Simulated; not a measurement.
# Changed inputs in constrained RPA: ZrS2 (1H sheet), part 2 of 2

Wanted: the sensitivity and cost of U and J for ZrS2 (1H sheet).

Constrained RPA on PBE, plane waves, PAW.

So far. Step 4 (Changed: 3×3×1 mesh): On the Zr d shell, screening brings the on-site interaction from 9.1 eV down to U = 2.53 eV. Step 5 (Changed: accuracy high): On the Zr d shell, screening brings the on-site interaction from 8.9 eV down to U = 2.56 eV.

## 8. Changed: LDA

This step: constrained RPA on LDA, plane waves, PAW.

File input.yaml:

```yaml
crystal:
  lattice:
    - [-3.09592184, 1.78743131, 0.0]
    - [0.0, -3.57486262, 0.0]
    - [0.0, 0.0, 30.26341314]
  atoms:
    - { symbol: Zr, position: [0.0, 0.0, 0.3124002101] }
    - { symbol: S, position: [0.3333333333, 0.6666666667, 0.3643451049] }
    - { symbol: S, position: [0.3333333333, 0.6666666667, 0.2604553153] }
  periodic: [true, true, false]
kpoints:
  mp_grid: { grid: [12, 12, 1] }
hamiltonian:
  xc: lda
scf:
  occupations: { method: gaussian, width: 0.08 }
  n_extra_bands: 19
  max_iter: 150
  lower_state_search: "off"
output:
  crpa:
    kmesh: [6, 6, 1]
    target_bands: [c1, c5]
    projections: [{ species: Zr, l: d, shell: 4 }]
```

Started as:

```
> dft run input.yaml --threads 4 --pin off --max-ram 14745MiB --backend cpu --events-out ev --progress --plain --runs-dir out
```

Numbers of over 12 decimals in the logs are rounded to 6 here.

The program printed:

```text
[...]
Crystal: 3 atoms, lattice volume = 334.940 Å³
Basis set: ecut = 420 eV, 6455 PW (Γ)
Bands: 31, of which v1, the nominal top of the filled ones, is band 12 counted from 1 (11 counted from 0)
Symmetry: 12 space group operations
[...]
k-points: 19 of 144 (time reversal used)
[...]
χ-basis size per q: N_G = 1182..1236
[...]
screened: U = 2.4589 eV, U' = 2.0534 eV, J = 0.1947 eV
      screened d-shell averages: U_bar = F0 = 2.1345 eV, J_bar = 0.2758 eV
      screened, to within: U = 5.0e-3 eV, U' = 5.0e-3 eV, J = 3.4e-4 eV
      screened d-shell averages, to within: U_bar = 4.4e-3 eV, J_bar = 5.0e-4 eV
      bare: V = 8.8180 eV, V' = 8.2074 eV, J = 0.2932 eV
      bare d-shell averages: V_bar = F0 = 8.3295 eV, J_bar = 0.4153 eV
[...]
[key lines of the parts left out:]
SCF converged after 9 iterations
Free energy (F): -5820.523387 eV
Fermi energy:    -6.605098 eV
```

It took 2.9 min on 4 threads of Arm Neoverse V1, shared host; peak memory 1.9 GiB.

This step gave:

```
U                                                 : 2.459 eV
U prime (inter-orbital)                           : 2.053 eV
J                                                 : 0.1947 eV
bare V                                            : 8.818 eV
bare J                                            : 0.2932 eV
stated bound on U                                 : 0.004974 eV
U over bare V                                     : 0.2788
electrons in the window                           : 0
head of the constrained inverse dielectric matrix : 0.5676
least eigenvalue of the projection's overlap      : 0.4654
target functions                                  : 5
bands in the sums                                 : 34
width of the target bands                         : 4.737 eV
weight of the projected orbitals in the window    : 0.6664
```

On the Zr d shell, screening brings the on-site interaction from 8.8 eV down to U = 2.46 eV.

## 9. Changed: strain +1.5%

This step: constrained RPA on PBE, plane waves, PAW.

The cell differs from the one that the last finished run ended in (a 3.575 → 3.628 Å, b 3.575 → 3.628 Å).

input.yaml, as its differences from that of step 8:

```diff
@@ -2,4 +2,4 @@
   lattice:
-    - [-3.09592184, 1.78743131, 0.0]
-    - [0.0, -3.57486262, 0.0]
+    - [-3.1423606676, 1.8142427796, 0.0]
+    - [0.0, -3.6284855593, 0.0]
     - [0.0, 0.0, 30.26341314]
@@ -13,3 +13,3 @@
 hamiltonian:
-  xc: lda
+  xc: pbe
 scf:
@@ -24 +24,6 @@
     projections: [{ species: Zr, l: d, shell: 4 }]
+  local_orbitals:
+    kmesh: [12, 12, 1]
+    orbitals: [{ species: Zr, l: d, shell: 4 }]
+    window: { bands: [c1, c5] }
+    seedname: lo
```

The program printed:

```text
[...]
Crystal: 3 atoms, lattice volume = 345.064 Å³
Basis set: ecut = 420 eV, 6641 PW (Γ)
Bands: 31, of which v1, the nominal top of the filled ones, is band 12 counted from 1 (11 counted from 0)
Symmetry: 12 space group operations
[...]
k-points: 19 of 144 (time reversal used)
[...]
χ-basis size per q: N_G = 1212..1272
[...]
screened: U = 2.6208 eV, U' = 2.1973 eV, J = 0.2030 eV
      screened d-shell averages: U_bar = F0 = 2.2820 eV, J_bar = 0.2877 eV
      screened, to within: U = 5.5e-3 eV, U' = 5.5e-3 eV, J = 3.5e-4 eV
      screened d-shell averages, to within: U_bar = 4.9e-3 eV, J_bar = 5.2e-4 eV
      bare: V = 9.0211 eV, V' = 8.3898 eV, J = 0.3026 eV
      bare d-shell averages: V_bar = F0 = 8.5161 eV, J_bar = 0.4288 eV
[...]
[key lines of the parts left out:]
SCF converged after 7 iterations
Free energy (F): -5992.059951 eV
Fermi energy:    -6.371696 eV
```

Run time: 3.8 min. Hardware: 4 threads; peak memory 1.9 GiB.

This step gave:

* U: 2.621 eV
* U prime (inter-orbital): 2.197 eV
* J: 0.2030 eV
* bare V: 9.021 eV
* bare J: 0.3026 eV
* stated bound on U: 0.005482 eV
* U over bare V: 0.2905
* electrons in the window: 0
* head of the constrained inverse dielectric matrix: 0.5920
* least eigenvalue of the projection's overlap: 0.4778
* target functions: 5
* bands in the sums: 34
* r.m.s. miss of the model bands: 3.01e-4 eV
* width of the target bands: 4.447 eV
* weight of the projected orbitals in the window: 0.6794

On the Zr d shell, screening brings the on-site interaction from 9.0 eV down to U = 2.62 eV.

## 10. Side by side

Times are wall times on 4 threads of Arm Neoverse V1, shared host, good to a factor of about two.

| run | bare V (eV) | U (eV) | J (eV) | bound on U (eV) | width (eV) | time |
| --- | --- | --- | --- | --- | --- | --- |
| target window | 8.91 | 2.562 | 0.199 | 0.0053 | 4.66 | 3 min |
| 9×9×1 mesh | 8.90 | 2.563 | 0.199 | 0.0052 | 4.66 | 9.1 min |
| 3×3×1 mesh | 9.09 | 2.527 | 0.198 | 0.0054 | 4.66 | 42 s |
| accuracy high | 8.91 | 2.563 | 0.199 | 0.0007 | 4.66 | 4.9 min |
| LDA | 8.82 | 2.459 | 0.195 | 0.0050 | 4.74 | 2.9 min |
| strain +1.5% | 9.02 | 2.621 | 0.203 | 0.0055 | 4.45 | 3.8 min |

## 11. Outcome

```json
{"target window": "U 2.56 eV, J 0.20 eV", "9×9×1 mesh": "U 2.56 eV, J 0.20 eV", "3×3×1 mesh": "U 2.53 eV, J 0.20 eV", "accuracy high": "U 2.56 eV, J 0.20 eV", "LDA": "U 2.46 eV, J 0.19 eV", "strain +1.5%": "U 2.62 eV, J 0.20 eV"}
```

9×9×1 mesh moves U by +0.001 eV (within the solver's bounds, for the mean over orbitals) at 3.0 times the time. 3×3×1 mesh moves U by −0.04 eV at 0.23 times the time. Accuracy high moves U by +0.001 eV (within the solver's bounds, for the mean over orbitals). LDA moves U by −0.10 eV. Strain +1.5% moves U by +0.06 eV. The printed bound covers the solver alone, not the mesh. The parent state is non-magnetic and the interaction static (zero frequency); U depends on the window and the orbitals, so it belongs to this model alone.

[Paths, hosts, dates, memory and timing lines, banners, echoed tables and standing remarks are left out of the program output.]

[Logs are printed without paths, hosts, clocks, repeated set-up lines and the standing remarks that a program may print on its own settings, such as how far it seeks lower states.]

[Runs of the session that timed out or met a known fault of the program may be left out.]

[Hosts, paths, dates, database ids (printed as entryN), source tags and the programs' standing remarks are cut or masked in the printed files.]
